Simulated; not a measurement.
TeMoS (2H monolayer (Janus)), computed twice by G0W0.

The cell holds 3 atoms: 1 Mo, 1 S and 1 Te. Its edges and angles: a = 3.367 Å, b = 3.367 Å, c = 30.000 Å, α = 90.0°, β = 90.0°, γ = 120.0°. Vacuum lies along c.

```
Mo S Te
1.0
     3.36718    0.00000    0.00000
    -1.68359    2.91606    0.00000
     0.00000    0.00000   30.00000
Mo S Te
1 1 1
Direct
  0.33333 0.66667 0.50720
  0.66667 0.33333 0.55625
  0.66667 0.33333 0.44375
```

The structure was relaxed with PBE. The runs that relaxed it are not among those shown. Spin-orbit coupling is left out unless a run names it. PAW set soft_2, made with PBE.

The first (start PBE, 3×3×1 mesh, 358 empty bands, screening to 66 eV; 1 × NVIDIA H100 80GB HBM3 (shared by 6 runs) with 3 threads of AMD EPYC 7R13 (Zen 3), shared host) gave, on its mesh: starting gap 1.03 eV, G0W0 gap 1.61 eV, mean of 1 + 4πα/V (set by the cell height) 3.83, 18 s.

The second changes mesh from 3×3×1 to 9×9×1. What does it give?

It gave: starting gap 1.00 eV, G0W0 gap 1.71 eV, mean of 1 + 4πα/V (set by the cell height) 3.61, 71 s. The G0W0 gap moves by +0.10 eV, −0.03 eV from the start and +0.13 eV from the correction. Σc changes by −0.15 eV at the valence top and +0.70 eV at the conduction bottom, and Σx − Vxc between them by −0.71 eV.

Limits: not at the basis limit; coarse mesh for a sheet; no spin-orbit coupling.

[Paths, hosts, dates, memory and timing lines, banners, echoed tables and standing remarks are left out of the program output.]

[Logs are printed without paths, hosts, clocks, repeated set-up lines and the standing remarks that a program may print on its own settings, such as how far it seeks lower states.]

[Runs of the session that timed out or met a known fault of the program may be left out.]

[Cells called generated may have been cut or substituted from an entry of the Crystallography Open Database or the Materials Project.]

[Hosts, paths, dates, database ids (printed as entryN), source tags and the programs' standing remarks are cut or masked in the printed files.]
